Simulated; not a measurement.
# What other settings do to the phonons of (NaCl)1(CaS)3 [001] superlattice, started as rocksalt type

Aim: a phonon run on (NaCl)1(CaS)3 [001] superlattice, started as rocksalt type at the usual settings, then tests of other inputs against it.

Method: DFT LDA, scalar-relativistic, plane waves, PAW.

This is a report of a sequence of runs, with most program output left out.

The structure was built from a prototype and need not be the compound's stable phase.

### Step 1. The starting structure

The structure is tetragonal, space group P4/mmm (No. 123). The conventional cell has a = 3.919 Å, b = 3.919 Å, c = 11.113 Å, α = 90.00°, β = 90.00°, γ = 90.00°. Nearest to Ca lie 5 S at 2.76 to 2.77 Å and 1 Cl at 2.80 Å. Nearest to Ca lie 6 S at 2.77 to 2.79 Å. Nearest to Cl lie 4 Na at 2.77 Å and 2 Ca at 2.80 Å. Na has 2 S at 2.76 Å and 4 Cl at 2.77 Å nearest. Nearest to S lie 1 Na at 2.76 Å and 5 Ca at 2.77 to 2.79 Å. Nearest to S lie 6 Ca at 2.76 to 2.77 Å. Farther neighbours and most contacts between anions are not listed.

Structure file:

```cif
data_structure
_symmetry_space_group_name_H-M 'P 1'
_symmetry_Int_Tables_number 1
_cell_length_a 3.9194
_cell_length_b 3.9194
_cell_length_c 11.1126
_cell_angle_alpha 90.000
_cell_angle_beta 90.000
_cell_angle_gamma 90.000
_cell_volume 170.71
loop_
_atom_site_label
_atom_site_type_symbol
_atom_site_fract_x
_atom_site_fract_y
_atom_site_fract_z
_atom_site_occupancy
Ca1 Ca 0.50000 0.50000 0.25159 1
Ca2 Ca 0.00000 0.00000 0.50000 1
Ca3 Ca 0.50000 0.50000 0.74841 1
Cl4 Cl 0.50000 0.50000 0.00000 1
Na5 Na 0.00000 0.00000 0.00000 1
S6 S 0.00000 0.00000 0.24879 1
S7 S 0.50000 0.50000 0.50000 1
S8 S 0.00000 0.00000 0.75121 1
```

### Step 2. Linear response at the zone centre

The cell comes from relaxations at this level that are not shown. The zone centre is the only wavevector solved here; it holds the modes that light can see, as far as symmetry allows. The response to a homogeneous field gives the Born charges and the dielectric tensor, and its change with displacement the Raman tensors.

input.yaml

```yaml
crystal:
  lattice:
    - [2.7714211837, 2.7714211837, 0.0]
    - [-2.7714211837, 2.7714211837, 0.0]
    - [0.0, 0.0, 11.1126320627]
  atoms:
    - { symbol: Ca, position: [0.5, 0.5, 0.2515883554] }
    - { symbol: Ca, position: [0.0, 0.0, 0.5] }
    - { symbol: Ca, position: [0.5, 0.5, 0.7484116446] }
    - { symbol: Cl, position: [0.5, 0.5, 0.0] }
    - { symbol: Na, position: [0.0, 0.0, 0.0] }
    - { symbol: S, position: [0.0, 0.0, 0.2487923052] }
    - { symbol: S, position: [0.5, 0.5, 0.5] }
    - { symbol: S, position: [0.0, 0.0, 0.7512076948] }
kpoints:
  mp_grid: { grid: [8, 8, 2] }
hamiltonian:
  xc: lda
scf:
  occupations: { method: fixed }
output:
  eigenvalues: true
phonons:
  method: dfpt
  dielectric: true
  rigid_motions: translations
  raman: true
```

Command:

```sh
> dft run input.yaml --threads 8 --pin off --max-ram 14336MiB --backend cpu --events-out ev --progress --plain --runs-dir out
```

Elapsed: 4.6 min, on 8 threads of Arm Neoverse V2, shared host; peak memory 3.1 GiB.

This step gave:

| Property | Result |
| --- | --- |
| gap on the k-mesh | 2.218 eV |
| volume per atom | 21.34 Å³ |
| sum-rule residual before enforcement | 6.47e-5 eV/Å² |
| miss of the charge sum rule | 0.01436 e |
| estimated error of the dielectric tensor | 0.01900 |
| estimated error of the Born charges | 0.01985 e |
| point group | 4/mmm |
| highest optical mode at the zone centre (no LO-TO term) | 281.7 cm⁻¹ |
| lowest optical zone-centre mode | 79.06 cm⁻¹ |
| mean high-frequency dielectric constant | 4.610 |
| largest Born charge (third of the trace) | 2.344 e |
| mean static dielectric constant | 9.791 |
| top of the zone-centre spectrum with the field | 350.5 cm⁻¹ |

Without the LO-TO term. Patterns of degenerate modes are one choice out of their space. The modes at Γ (shares of kinetic energy by element, %):

| mode | frequency (cm⁻¹) | symmetry | Ca % | Cl % | Na % | S % |
| --- | --- | --- | --- | --- | --- | --- |
| 1 | 0.0 | acoustic | 44 | 13 | 8 | 35 |
| 2 | 0.0 | acoustic | 44 | 13 | 8 | 35 |
| 3 | 0.0 | acoustic | 44 | 13 | 8 | 35 |
| 4 | 79.1 | Eu | 16 | 42 | 31 | 11 |
| 5 | 79.1 | Eu | 16 | 42 | 31 | 11 |
| 6 | 81.1 | Eg | 58 | 0 | 0 | 42 |
| 7 | 81.1 | Eg | 58 | 0 | 0 | 42 |
| 8 | 114.3 | Eu | 56 | 3 | 3 | 39 |
| 9 | 114.3 | Eu | 56 | 3 | 3 | 39 |
| 10 | 171.3 | A2u | 43 | 23 | 15 | 19 |
| 11 | 177.7 | A1g | 58 | 0 | 0 | 42 |
| 12 | 179.1 | Eu | 0 | 42 | 58 | 0 |
| 13 | 179.1 | Eu | 0 | 42 | 58 | 0 |
| 14 | 180.5 | A2u | 24 | 30 | 34 | 12 |
| 15 | 215.2 | A2u | 29 | 20 | 33 | 18 |
| 16 | 247.3 | Eu | 43 | 0 | 0 | 57 |
| 17 | 247.3 | Eu | 43 | 0 | 0 | 57 |
| 18 | 248.8 | Eg | 42 | 0 | 0 | 58 |
| 19 | 248.8 | Eg | 42 | 0 | 0 | 58 |
| 20 | 252.2 | A2u | 35 | 10 | 5 | 50 |
| 21 | 255.5 | Eu | 42 | 0 | 0 | 58 |
| 22 | 255.5 | Eu | 42 | 0 | 0 | 58 |
| 23 | 270.4 | A1g | 42 | 0 | 0 | 58 |
| 24 | 281.7 | A2u | 25 | 4 | 5 | 66 |

Displacements in mode 5 (79.1 cm⁻¹), the largest set to 1:
```
Ca1 -0.16  0.01  0.00
Ca2 -0.49  0.03  0.00
Ca3 -0.16  0.01  0.00
Cl4  0.94 -0.06  0.00
Na5  1.00 -0.06  0.00
S6  -0.14  0.01  0.00
S7  -0.47  0.03  0.00
S8  -0.14  0.01  0.00
```

Displacements in mode 6 (81.1 cm⁻¹), the largest set to 1:
```
Ca1  1.00  0.02  0.00
Ca2  0.00  0.00  0.00
Ca3 -1.00 -0.02  0.00
Cl4  0.00  0.00  0.00
Na5  0.00  0.00  0.00
S6   0.95  0.02  0.00
S7   0.00  0.00  0.00
S8  -0.95 -0.02  0.00
```

Before it was imposed, the acoustic sum rule was missed by 6.5e-5 eV/Å² and the charge sum rule by 0.014 e. Small misses are needed for a sound result but don't prove that mesh and cutoff are converged. The lowest optical mode is real, 79.1 cm⁻¹.

The log warns of the k mesh: “the force constants stand on the 8×8×2 k-mesh, whose period is 12.42 times the interband length at k = (0.0000, 0.0000, 0.0000), direct gap 2.218 eV, under 14: take them and everything formed from them as unconverged”.

### Step 3. Test: a path without a q mesh

The change under test: a path without a q mesh. Against the base run the input also has no field response, no Raman tensors and a cap on SCF iterations.

Edit input.yaml of step 2 so:

```diff
@@ -20,2 +20,3 @@
   occupations: { method: fixed }
+  max_iter: 50
 output:
@@ -24,4 +25,2 @@
   method: dfpt
-  dielectric: true
-  rigid_motions: translations
-  raman: true
+  qpath: { path: [[0, 0, 0], [0.5, 0, 0]], npoints: 10 }
```

Run time: 0.02 s. Hardware: 8 threads; peak memory 0.031 GiB.

The input was rejected at the start.

The program's message: “Error: invalid value for `phonons.qpath`: set with method: dfpt but no qmesh — the dispersion is interpolated from the force constants that qmesh's solves give; without qmesh the run has at most the z …”

The fault put into the input: a path without a q mesh.

### Step 4. Test: spin polarisation on

The change under test: spin polarisation on. A non-magnetic cell should fall back to the same result. Against the base run the input also has no field response, no Raman tensors and Gaussian smearing of 0.05 eV.

Edit input.yaml of step 3 so:

```diff
@@ -6,3 +6,3 @@
   atoms:
-    - { symbol: Ca, position: [0.5, 0.5, 0.2515883554] }
+    - { symbol: Ca, position: [0.5, 0.5, 0.2515883554], spin: 1.0 }
     - { symbol: Ca, position: [0.0, 0.0, 0.5] }
@@ -19,8 +19,9 @@
 scf:
-  occupations: { method: fixed }
-  max_iter: 50
+  occupations: { method: gaussian, width: 0.05 }
 output:
   eigenvalues: true
+  populations: true
+magnetization:
+  spin_polarized: true
 phonons:
   method: dfpt
-  qpath: { path: [[0, 0, 0], [0.5, 0, 0]], npoints: 10 }
```

It took 1.7 min on 8 threads; peak memory 1.9 GiB; 12 min of CPU time.

Numbers from this step:

* gap by spin: 2.218, 2.218 eV
* sum-rule residual before enforcement: 6.38e-5 eV/Å²
* lowest optical zone-centre mode: 79.05 cm⁻¹

Without the LO-TO term. Patterns of degenerate modes are one choice out of their space. The modes at Γ (shares of kinetic energy by element, %):

| mode | frequency (cm⁻¹) | symmetry | Ca % | Cl % | Na % | S % |
| --- | --- | --- | --- | --- | --- | --- |
| 1 | 0.0 | acoustic | 44 | 13 | 8 | 35 |
| 2 | 0.0 | acoustic | 44 | 13 | 8 | 35 |
| 3 | 0.0 | acoustic | 44 | 13 | 8 | 35 |
| 4 | 79.0 | Eu | 16 | 42 | 31 | 11 |
| 5 | 79.0 | Eu | 16 | 42 | 31 | 11 |
| 6 | 81.1 | Eg | 58 | 0 | 0 | 42 |
| 7 | 81.1 | Eg | 58 | 0 | 0 | 42 |
| 8 | 114.3 | Eu | 56 | 3 | 3 | 39 |
| 9 | 114.3 | Eu | 56 | 3 | 3 | 39 |
| 10 | 171.3 | A2u | 43 | 23 | 15 | 19 |
| 11 | 177.7 | A1g | 58 | 0 | 0 | 42 |
| 12 | 179.1 | Eu | 0 | 42 | 58 | 0 |
| 13 | 179.1 | Eu | 0 | 42 | 58 | 0 |
| 14 | 180.5 | A2u | 24 | 30 | 34 | 12 |
| 15 | 215.2 | A2u | 29 | 20 | 33 | 18 |
| 16 | 247.3 | Eu | 43 | 0 | 0 | 57 |
| 17 | 247.3 | Eu | 43 | 0 | 0 | 57 |
| 18 | 248.8 | Eg | 42 | 0 | 0 | 58 |
| 19 | 248.8 | Eg | 42 | 0 | 0 | 58 |
| 20 | 252.2 | A2u | 35 | 10 | 5 | 50 |
| 21 | 255.5 | Eu | 42 | 0 | 0 | 58 |
| 22 | 255.5 | Eu | 42 | 0 | 0 | 58 |
| 23 | 270.4 | A1g | 42 | 0 | 0 | 58 |
| 24 | 281.7 | A2u | 25 | 4 | 5 | 66 |

With spin polarisation on the modes at Γ move by less than 0.1 cm⁻¹.

### Step 5. Summary of results

```json
{
 "highest optical mode at the zone centre (no LO-TO term), base": "282 cm⁻¹",
 "lowest optical zone-centre mode, base": "79.1 cm⁻¹",
 "highest optical mode at the zone centre (no LO-TO term), spin polarisation on": "282 cm⁻¹",
 "lowest optical zone-centre mode, spin polarisation on": "79.0 cm⁻¹"
}
```

In words: With a path without a q mesh the run was refused at the start: a path without a q mesh. With spin polarisation on the modes at Γ move by less than 0.1 cm⁻¹. With the field response the log warns that the k mesh is coarse for the force constants too, so the frequencies may not be converged. The starting cell was built on a prototype and not taken from a measurement, so the phase need not exist. These are harmonic frequencies at zero temperature: anharmonic shifts, linewidths and thermal expansion are left out.

[Logs are printed without paths, hosts, clocks, repeated set-up lines and the standing remarks that a program may print on its own settings, such as how far it seeks lower states.]

[Hosts, paths, dates, database ids (printed as entryN), source tags and the programs' standing remarks are cut or masked in the printed files.]
